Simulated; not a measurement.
# Ba on Au(111): change of the work function

How does one ordered layer of Ba (hcp site) change the work function of Au(111), and what dipole does each adsorbate carry?

Method: plane-wave DFT, r2SCAN, built-in PAW, in the first sound run; inputs show where later runs differ.

**1. The structure**

The cell holds 4 atoms: 4 Au. Cell: a = 2.885 Å, b = 2.885 Å, c = 25.067 Å, α = 90.0°, β = 90.0°, γ = 60.0°. Vacuum lies along c.

**2. The clean slab**

The bare slab comes first, as the zero from which every change is counted. The two lowest layers are held at bulk places and the upper ones relax. The dipole correction removes the false field that a one-sided slab makes across the periodic vacuum, so each face gets a flat vacuum level of its own.

File input.yaml:

```yaml
crystal:
  lattice:
    - [2.8849956672, 0.0, 0.0]
    - [1.4424978336, 2.4984795376, 0.0]
    - [0.0, 0.0, 25.0667672949]
  atoms:
    - { symbol: Au, position: [0.0, 0.0, 0.3590411118] }
    - { symbol: Au, position: [0.3333333333, 0.3333333333, 0.4530137039] }
    - { symbol: Au, position: [0.6666666667, 0.6666666667, 0.5469862961] }
    - { symbol: Au, position: [0.0, 0.0, 0.6409588882] }
kpoints:
  mp_grid: { grid: [12, 12, 1] }
hamiltonian:
  xc: r2scan
scf:
  occupations: { method: fermi_dirac, width: 0.1 }
  convergence: { dr2_threshold: 1.0e-08 }
efield:
  axis: 3
  dipole_correction: true
  ramp_position: 0.97
  ramp_width: 0.06
relax:
  f_tol: 0.02
  max_steps: 60
  constraints: [{ sites: [0, 1] }]
output:
  write_potential: true
  write_density: true
  volumetric_format: npy
```

On the command line:

```sh
$ dft run input.yaml --threads 4 --pin off --max-ram 12288MiB --backend cpu --events-out ev --progress --plain --runs-dir out
```

Numbers of over 12 decimals in the logs are rounded to 6 here.

Log:

```text
Engine: dft, aarch64-unknown-linux-gnu
Pseudopotentials: kind: paw
Pseudopotential: Au, paw, valence charge 19, recommended cutoff 500 eV (meta_gga), Au.paw
Functional definition: r2SCAN
  parameter k0 = 0.174
  parameter k1 = 0.065
  parameter a1 = 4.9479
  exchange = r2scan_x(k0 = k0, k1 = k1, a1 = a1)
  correlation = r2scan_c
Crystal: 4 atoms, lattice volume = 180.684 Å³
Basis set: ecut = 500 eV, 4543 PW (Γ), exchange–correlation on 96×96×768 points (64 copies of the dense FFT grid, shifted against one another)
Bands: 46, of which v1, the nominal top of the filled ones, is band 38 counted from 1 (37 counted from 0)
Symmetry: 6 space group operations
k-points: 19 of 144 (time reversal used)
Non-local potential: Au, projectors of the file, l = 0: 3, l = 1: 2, l = 2: 2, l = 3: 1
PAW form: soft (Blöchl's): semilocal exchange-correlation on the pseudo side does not see the compensation charge
PAW frozen core: Au, regenerated for the run's functional (the file was generated under x = pbe(κ = 0.804, μ = 0.219515), c = pbe(β = 0.066725))
PAW one-centre angular grid: Au, 590 points (default); XC on 160 Gauss nodes
Initial density: superposition of atomic densities (neutral atoms: chi_scale 0, normalization atom), corrected by the library's trained network
Initial wavefunctions: pseudopotential atomic-orbital guess
Functional: x = r2scan, c = r2scan; τ floored in thin density (d = 2e-4 eV/Å³)
SCF iter   1: F=—  HF=-52653.260472 eV  |F-HF|=—  |Δ(HF+E_count)|=         —  Δρ=9.17e-3  dr2=2.38e-1  dr2_τ=1.41e-2  ethr=1.77e-3  p=0.000 e·Å  D=1.01e-13 V/Å  ΔV_dip=-0.00 eV  dr2_dipole=2.14e-7  V_vac-E_F(+/−)=4.91/4.91 eV  ⟨swp⟩=8.6  Hψ=3838  notcnv=0  defer=9
efield: sawtooth ramp at fractional position 0.9700 (set: `efield.ramp_position`, or a place that a band, a saddle search or an elastic batch's reference lends), width 0.0600; the density the first Hamiltonian is built on has a dipole p = 0.000 e·Å; the dipole correction subtracts the counter field D = 1.01e-13 V/Å, which shifts the + side's vacuum level by -0.00 eV against the − side's; the planar-averaged density in the ramp window peaks in size at 1.8e-5 e/Å³
preconditioner: auto → LDOS  [metal: Δε(μ)=0.112 eV  Ē_g=9.709 eV  σ=0.100 eV  W_gap=0.27  n_scr=18 (ndim 8)  ℏωp=18.3 eV  f_vac=0.579  D(μ)=1.59/eV (n_scr^D=10)  β→1.0]
SCF iter   2: F=—  HF=-52653.286711 eV  |F-HF|=—  |Δ(HF+E_count)|=   2.62e-2  Δρ=9.66e-3  dr2=1.57e-1  dr2_τ=2.08e-2  ethr=3.13e-4  p=0.000 e·Å  D=2.04e-5 V/Å  ΔV_dip=-0.00 eV  dr2_dipole=2.05e-7  V_vac-E_F(+/−)=5.03/5.03 eV  ⟨swp⟩=2.9  Hψ=1988  notcnv=0  defer=33
SCF iter   3: F=—  HF=-52653.242312 eV  |F-HF|=—  |Δ(HF+E_count)|=   4.44e-2  Δρ=7.56e-4  dr2=4.47e-3  dr2_τ=2.14e-4  ethr=2.06e-4  p=0.000 e·Å  D=6.76e-6 V/Å  ΔV_dip=-0.00 eV  dr2_dipole=4.07e-8  V_vac-E_F(+/−)=5.06/5.06 eV  ⟨swp⟩=2.6  Hψ=1691  notcnv=0  defer=33
SCF iter   4: F=—  HF=-52653.242891 eV  |F-HF|=—  |Δ(HF+E_count)|=   5.79e-4  Δρ=4.21e-4  dr2=1.02e-3  dr2_τ=5.65e-5  ethr=5.88e-6  p=-0.000 e·Å  D=-3.41e-6 V/Å  ΔV_dip=0.00 eV  dr2_dipole=4.23e-9  V_vac-E_F(+/−)=5.11/5.11 eV  ⟨swp⟩=2.3  Hψ=1504  notcnv=0  defer=33
SCF iter   5: F=—  HF=-52653.242699 eV  |F-HF|=—  |Δ(HF+E_count)|=   1.92e-4  Δρ=1.60e-4  dr2=4.20e-5  dr2_τ=4.58e-6  ethr=1.34e-6  p=-0.000 e·Å  D=-8.91e-7 V/Å  ΔV_dip=0.00 eV  dr2_dipole=2.37e-10  V_vac-E_F(+/−)=5.10/5.10 eV  ⟨swp⟩=2.0  Hψ=1268  notcnv=0  defer=33
SCF iter   6: F=—  HF=-52653.242696 eV  |F-HF|=—  |Δ(HF+E_count)|=   3.56e-6  Δρ=3.20e-5  dr2=2.48e-6  dr2_τ=1.78e-7  ethr=5.53e-8  p=0.000 e·Å  D=7.38e-7 V/Å  ΔV_dip=-0.00 eV  dr2_dipole=2.08e-10  V_vac-E_F(+/−)=5.10/5.10 eV  ⟨swp⟩=2.8  Hψ=1456  notcnv=0  defer=33
SCF iter   7: F=—  HF=-52653.242688 eV  |F-HF|=—  |Δ(HF+E_count)|=   7.88e-6  Δρ=1.14e-5  dr2=1.88e-7  dr2_τ=4.35e-8  ethr=3.26e-9  p=-0.000 e·Å  D=-2.26e-7 V/Å  ΔV_dip=0.00 eV  dr2_dipole=8.62e-12  V_vac-E_F(+/−)=5.10/5.10 eV  ⟨swp⟩=2.2  Hψ=1490  notcnv=0  defer=33
SCF iter   8: F=—  HF=-52653.242688 eV  |F-HF|=—  |Δ(HF+E_count)|=   1.03e-7  Δρ=3.87e-6  dr2=1.81e-8  dr2_τ=2.32e-9  ethr=2.47e-10  p=0.000 e·Å  D=3.69e-8 V/Å  ΔV_dip=-0.00 eV  dr2_dipole=8.76e-14  V_vac-E_F(+/−)=5.10/5.10 eV  ⟨swp⟩=3.4  Hψ=1903  notcnv=0  defer=33
SCF iter   9: F=-52653.242688 eV  HF=-52653.242688 eV  |F-HF|=8.73e-10  |Δ(HF+E_count)|=   2.69e-8  Δρ=9.29e-7  dr2=2.31e-9  dr2_τ=2.06e-10  ethr=1.32e-11  p=0.000 e·Å  D=4.67e-8 V/Å  ΔV_dip=-0.00 eV  dr2_dipole=8.53e-13  V_vac-E_F(+/−)=5.10/5.10 eV  ⟨swp⟩=9.7  Hψ=5901  notcnv=0
SCF 1 converged in 9 iterations: F = -52653.242688 eV  dr2 = 2.31e-9
  greatest PAW one-centre occupation: 1.003 electrons in one spin orbital (limit 2), on the Au atom at site 3 (counted from 0), in its partial waves of l = 0
relax step   1: F+E_penalty+E_count = -52653.24268801 eV  Δ(F+E_penalty+E_count) = +0.000e0 eV  max|allowed force component| = 2.853e-1 eV/Å  Δτ_max = 0.0000 Å  (9 SCF iters, accepted)
Initial density: handed on by an earlier stage of this run
Initial wavefunctions: those handed on with the density
iter 1 solved again at ethr=1.00e-4 eV; its pass at ethr=3.10e-3 eV (dr2=7.63e-2 eV) is discarded
SCF iter   1: F=—  HF=-52652.612877 eV  |F-HF|=—  |Δ(HF+E_count)|=         —  Δρ=4.27e-3  dr2=7.69e-2  dr2_τ=6.44e0  ethr=1.00e-4  p=0.000 e·Å  D=6.24e-6 V/Å  ΔV_dip=-0.00 eV  dr2_dipole=1.75e-2  V_vac-E_F(+/−)=5.11/5.11 eV  ⟨swp⟩=2.0  Hψ=3837  notcnv=0  defer=21
efield: sawtooth ramp at fractional position 0.9700 (set: `efield.ramp_position`, or a place that a band, a saddle search or an elastic batch's reference lends), width 0.0600; the density the first Hamiltonian is built on has a dipole p = 0.000 e·Å; the dipole correction subtracts the counter field D = 6.24e-6 V/Å, which shifts the + side's vacuum level by -0.00 eV against the − side's; the planar-averaged density in the ramp window peaks in size at 2.3e-5 e/Å³
preconditioner: auto → LDOS  [metal: Δε(μ)=0.092 eV  Ē_g=9.522 eV  σ=0.100 eV  W_gap=0.22  n_scr=18 (ndim 8)  ℏωp=18.3 eV  f_vac=0.573  D(μ)=1.90/eV (n_scr^D=10)  β→1.0]
SCF iter   2: F=—  HF=-52653.284321 eV  |F-HF|=—  |Δ(HF+E_count)|=   6.71e-1  Δρ=6.21e-3  dr2=1.68e-1  dr2_τ=2.76e-3  ethr=1.00e-4  p=-0.017 e·Å  D=-1.70e-2 V/Å  ΔV_dip=0.43 eV  dr2_dipole=5.04e-3  V_vac-E_F(+/−)=5.53/5.10 eV  ⟨swp⟩=3.0  Hψ=2116  notcnv=0  defer=21
SCF iter   3: F=—  HF=-52653.259979 eV  |F-HF|=—  |Δ(HF+E_count)|=   2.43e-2  Δρ=4.02e-3  dr2=5.36e-2  dr2_τ=9.03e-4  ethr=1.00e-4  p=-0.012 e·Å  D=-1.17e-2 V/Å  ΔV_dip=0.29 eV  dr2_dipole=8.71e-4  V_vac-E_F(+/−)=5.40/5.11 eV  ⟨swp⟩=2.0  Hψ=1201  notcnv=0  defer=26
[...]
SCF iter   7: F=—  HF=-52653.256318 eV  |F-HF|=—  |Δ(HF+E_count)|=   9.54e-7  Δρ=2.14e-5  dr2=5.98e-6  dr2_τ=6.01e-8  ethr=2.09e-7  p=-0.002 e·Å  D=-1.68e-3 V/Å  ΔV_dip=0.04 eV  dr2_dipole=2.44e-6  V_vac-E_F(+/−)=5.14/5.10 eV  ⟨swp⟩=1.8  Hψ=991  notcnv=0  defer=32
SCF iter   8: F=—  HF=-52653.256312 eV  |F-HF|=—  |Δ(HF+E_count)|=   5.51e-6  Δρ=6.54e-6  dr2=3.77e-7  dr2_τ=3.80e-9  ethr=7.87e-9  p=-0.002 e·Å  D=-1.81e-3 V/Å  ΔV_dip=0.05 eV  dr2_dipole=1.09e-7  V_vac-E_F(+/−)=5.14/5.10 eV  ⟨swp⟩=2.1  Hψ=1347  notcnv=0  defer=32
SCF iter   9: F=—  HF=-52653.256312 eV  |F-HF|=—  |Δ(HF+E_count)|=   4.01e-8  Δρ=2.36e-6  dr2=5.48e-8  dr2_τ=7.01e-10  ethr=4.96e-10  p=-0.002 e·Å  D=-1.80e-3 V/Å  ΔV_dip=0.05 eV  dr2_dipole=1.62e-8  V_vac-E_F(+/−)=5.14/5.10 eV  ⟨swp⟩=2.2  Hψ=1258  notcnv=0  defer=32
SCF iter  10: F=-52653.256312 eV  HF=-52653.256312 eV  |F-HF|=2.47e-10  |Δ(HF+E_count)|=   4.01e-9  Δρ=6.44e-7  dr2=1.51e-9  dr2_τ=9.83e-11  ethr=1.32e-11  p=-0.002 e·Å  D=-1.79e-3 V/Å  ΔV_dip=0.04 eV  dr2_dipole=4.77e-11  V_vac-E_F(+/−)=5.14/5.10 eV  ⟨swp⟩=9.9  Hψ=5984  notcnv=0
SCF 3 converged in 10 iterations: F = -52653.256312 eV  dr2 = 1.51e-9
relax step   3: F+E_penalty+E_count = -52653.25631199 eV  Δ(F+E_penalty+E_count) = -4.277e-3 eV  max|allowed force component| = 3.701e-3 eV/Å  Δτ_max = 0.0704 Å  (10 SCF iters, accepted)
NSCF: frozen V_eff on 19 k-points
the band table was solved once a step of the walk had ended and its energy, with any forces and stress, was formed, with the checks that follow a solve (4944 applications of the Hamiltonian). They found nothing against the state; the energy, forces and stress were not computed again (output.eigenvalues in the input reference)
iter 1 solved again at ethr=1.99e-12 eV; its pass at ethr=3.10e-3 eV (dr2=1.51e-9 eV) is discarded
SCF iter   1: F=—  HF=-52653.256312 eV  |F-HF|=—  |Δ(HF+E_count)|=         —  Δρ=6.44e-7  dr2=1.51e-9  dr2_τ=9.83e-11  ethr=1.99e-12  p=-0.002 e·Å  D=-1.79e-3 V/Å  ΔV_dip=0.04 eV  dr2_dipole=4.77e-11  V_vac-E_F(+/−)=5.14/5.10 eV  ⟨swp⟩=2.1  Hψ=3556  notcnv=0
efield: sawtooth ramp at fractional position 0.9700 (kept from the solve that this one continues, or follows in the run), width 0.0600; the density the first Hamiltonian is built on has a dipole p = -0.002 e·Å; the dipole correction subtracts the counter field D = -1.79e-3 V/Å, which shifts the + side's vacuum level by +0.04 eV against the − side's; the planar-averaged density in the ramp window peaks in size at 2.0e-5 e/Å³
preconditioner: auto → LDOS  [metal: Δε(μ)=0.094 eV  Ē_g=9.584 eV  σ=0.100 eV  W_gap=0.23  n_scr=18 (ndim 8)  ℏωp=18.3 eV  f_vac=0.575  D(μ)=1.81/eV (n_scr^D=10)  β→1.0]
iter 2 met the thresholds in force, and the SCF goes on: an eigenvalue changes by 6.60 meV, over its tolerance of 3.16 meV (output.eigenvalues, Limitations)
SCF iter   2: F=-52653.256312 eV  HF=-52653.256312 eV  |F-HF|=2.31e-9  |Δ(HF+E_count)|=  6.91e-10  Δρ=6.72e-7  dr2=3.26e-9  dr2_τ=1.08e-10  ethr=1.98e-12  p=-0.002 e·Å  D=-1.79e-3 V/Å  ΔV_dip=0.04 eV  dr2_dipole=1.28e-10  V_vac-E_F(+/−)=5.14/5.10 eV  ⟨swp⟩=9.2  Hψ=5620  notcnv=0
iter 3 met the thresholds in force, and the SCF goes on: an eigenvalue changes by 5.26 meV, over its tolerance of 3.16 meV (output.eigenvalues, Limitations)
SCF iter   3: F=-52653.256312 eV  HF=-52653.256312 eV  |F-HF|=3.27e-10  |Δ(HF+E_count)|=  3.42e-10  Δρ=1.00e-7  dr2=7.24e-11  dr2_τ=1.13e-12  ethr=1.98e-12  p=-0.002 e·Å  D=-1.79e-3 V/Å  ΔV_dip=0.04 eV  dr2_dipole=2.50e-11  V_vac-E_F(+/−)=5.14/5.10 eV  ⟨swp⟩=7.0  Hψ=5446  notcnv=0
Mixer restart at iter 3: flushing history
SCF iter   4: F=-52653.256312 eV  HF=-52653.256312 eV  |F-HF|=1.01e-7  |Δ(HF+E_count)|=   3.11e-9  Δρ=9.75e-7  dr2=6.81e-8  dr2_τ=2.24e-10  ethr=1.00e-12  p=-0.002 e·Å  D=-1.79e-3 V/Å  ΔV_dip=0.04 eV  dr2_dipole=3.37e-8  V_vac-E_F(+/−)=5.14/5.10 eV  ⟨swp⟩=2.2  Hψ=1242  notcnv=0  κ⁻¹=1.0e0(r=1)
SCF iter   5: F=-52653.256312 eV  HF=-52653.256312 eV  |F-HF|=9.68e-10  |Δ(HF+E_count)|=   2.68e-9  Δρ=1.72e-7  dr2=7.89e-10  dr2_τ=6.87e-12  ethr=1.00e-12  p=-0.002 e·Å  D=-1.79e-3 V/Å  ΔV_dip=0.04 eV  dr2_dipole=6.84e-11  V_vac-E_F(+/−)=5.14/5.10 eV  ⟨swp⟩=7.1  Hψ=5368  notcnv=0
SCF 4 converged in 5 iterations: F = -52653.256312 eV  dr2 = 7.89e-10
NSCF: frozen V_eff on 19 k-points
the band table was solved once a step of the walk had ended and its energy, with any forces and stress, was formed, with the checks that follow a solve (3760 applications of the Hamiltonian). They found nothing against the state; the energy, forces and stress were not computed again (output.eigenvalues in the input reference)
WARN: The output density's exchange-correlation potential varies sharply where the density is thin. Do not read a vacuum level from v_tot or v_xc, or from such a field of the output density. On a cell that repeats whose density bears no net charge and no dipole along the vacuum's axis use v_es (v_loc + v_h of the components); under efield.dipole_correction with no amplitude use v_es + v_field, which holds any externa [...]
SCF converged after 5 iterations
an eigenvalue changed by more than its tolerance at an iteration that met the thresholds in force, so the SCF went on 2 times, its first undamped step at iteration 3: the last check found none over its tolerance
Free energy (F): -52653.256312 eV
Harris-Foulkes:  -52653.256312 eV  (|F-HF|=9.68e-10)
Internal energy: -52653.200589 eV  (E = F + TS)
E sigma→0 (E₀):  -52653.228450 eV
Entropy (-TS):   -0.055723 eV (-13.931 meV/atom)
Fermi energy:    4.527206 eV
Dipole field:    D = -0.001783 V/Å  (p = -0.001780 e·Å, saw-weighted, corrected)
Work function:   Φ+ = 5.1430 eV   Φ− = 5.0983 eV
Levels:          The Fermi level and band energies are counted from a zero that moves with the ramp; work functions are not
--- Per-component energies (eV) ---
  E_band       = -2101.406958
  E_kinetic    = 2420.640243
  E_local      = -125793.126094  (includes V_loc(G=0)·N_el)
  E_nonlocal   = 304.173033
  E_hartree    = 61805.079330
  E_xc         = -870.392630
  E_vxc        = -1224.696953  (∫ρ·V_xc dr)
  E_paw        = -38925.635242  (= ΣΔE_a)
  E_vpaw       = -1502.626983  (= ΣTr[D̂ρ^β])
  E_aug_tail   = 0.002813  (compensation charges beyond the density's cutoff)
  E_vtau       = 84.056452  (kinetic-family band-sum trace: ∫τ·v_τ [+ j·A + Jᵃ·Aᵃ] dr)
  E_efield     = 0.000002  (sawtooth field / dipole correction)
  E_vefield    = 0.005343  (∫n·V_field dr)
  E_ewald      = 48406.763252
  E_core_change = -0.705295  (= ΣΔE_core)
  E_smearing   = -0.055723  (= −TS)
  E_closure    = -0.000000  (closes the sum)
  Σ components = -52653.256312   (vs F -52653.256312, Δ=0.00e0)
--- Forces (eV/Å), atoms counted from 1 ---
  atom   1  Au    -0.00000000     0.00000000    -0.28674878
  atom   2  Au     0.00000000     0.00000000     0.29157382
  atom   3  Au    -0.00000000    -0.00000000    -0.00117115
  atom   4  Au     0.00000000    -0.00000000    -0.00365173
  max |Σ_I F_I| component: 2.15e-6 eV/Å
--- Band table (eV; the first three rows and the last of 19) ---
  k-point 0: bands = [... 34 lower, 1.4238, 1.9335, 1.9335, 2.2463, 2.2463, 3.1799, 4.6850, 9.1445, ... 4 higher]
  k-point 1: bands = [... 34 lower, 1.4821, 1.6780, 1.9282, 2.0938, 2.2537, 3.5874, 5.2778, 9.2591, ... 4 higher]
  k-point 2: bands = [... 34 lower, 1.4117, 1.4458, 1.9102, 2.2706, 2.4201, 4.3139, 6.5266, 9.6165, ... 4 higher]
  k-point 18: bands = [... 34 lower, 2.1090, 2.1300, 7.5754, 7.5870, 7.6256, 8.2256, 9.6125, 9.6302, ... 4 higher]
--- Relaxed structure (3 steps of the walk, 3 accepted, 0 SCFs on fresh bases) ---
  F+E_penalty+E_count = -52653.25631199 eV   max|allowed force component| = 3.701e-3 eV/Å
  atoms:
    - { symbol: Au, position: [0.0, 0.0, 0.359041] }
    - { symbol: Au, position: [0.333333, 0.333333, 0.453014] }
    - { symbol: Au, position: [0.666667, 0.666667, 0.548335] }
    - { symbol: Au, position: [7.942972418678758e-18, 0, 0.645899] }
```

Run time: 29 s. Hardware: 4 threads of Arm Neoverse V2, shared host; peak memory 0.94 GiB.

The steps of the relaxation:

```
step  energy less that of the first step (eV)  largest force component (eV/Å)
   1                                   0.0000                          0.2853
   2                                  -0.0093                          0.1296
   3                                  -0.0136                          0.0037
```

The run keeps the 6 symmetry operations that it works with, so distortions that break them were not tested.

The atoms that moved most (Å):

```
atom     dx     dy     dz  length
 Au4  0.000  0.000  0.124   0.124
 Au3  0.000  0.000  0.034   0.034
```

Numbers from this step:

```yaml
energy_at_zero_smearing: -52653.2285 eV
work_function_upper_face: 5.143 eV
work_function_lower_face: 5.098 eV
dipole_along_the_normal: -0.001780 e·Å
step_between_the_vacuum_levels: 0.04467 eV
```

Running mean over 2.356 Å of the planar mean; the ramp of the sawtooth is left out. Electron's electrostatic potential energy less the Fermi level against z:

```
z (Å)  electron's electrostatic potential energy less the Fermi level (eV)
  3.5                                                                 5.10
  4.0                                                                 5.10
  4.5                                                                 5.10
  5.0                                                                 5.09
  5.5                                                                 5.08
  6.0                                                                 5.04
  6.5                                                                 4.86
  7.0                                                                 4.05
  7.5                                                                 1.12
  8.0                                                                -3.36
  8.5                                                                -6.95
  9.0                                                                -8.16
  9.5                                                                -8.43
 10.0                                                                -8.52
 10.5                                                                -8.57
 11.0                                                                -8.61
 11.5                                                                -8.59
 12.0                                                                -8.42
 12.5                                                                -8.31
 13.0                                                                -8.37
 13.5                                                                -8.52
 14.0                                                                -8.42
 14.5                                                                -7.93
 15.0                                                                -7.69
 15.5                                                                -7.87
 16.0                                                                -8.11
 16.5                                                                -7.55
 17.0                                                                -4.91
 17.5                                                               -0.470
 18.0                                                                 3.31
 18.5                                                                 4.73
 19.0                                                                 5.04
 19.5                                                                 5.12
 20.0                                                                 5.14
 20.5                                                                 5.14
 21.0                                                                 5.14
 21.5                                                                 5.14
 22.0                                                                 5.14
```

The relaxation took 3 steps and lowered the energy by 0.014 eV; the largest force on the free atoms ends at 0.0037 eV/Å.

The work function of the upper face is 5.14 eV.

(Continued in part 2 of 5.)

[Logs are printed without paths, hosts, clocks, repeated set-up lines and the standing remarks that a program may print on its own settings, such as how far it seeks lower states.]

[Hosts, paths, dates, database ids (printed as entryN), source tags and the programs' standing remarks are cut or masked in the printed files.]

[Maps of the electrostatic potential energy from the program leave out the sawtooth potential of an applied field or a dipole correction, so their vacuum need not be flat; planar profiles and work functions include it.]
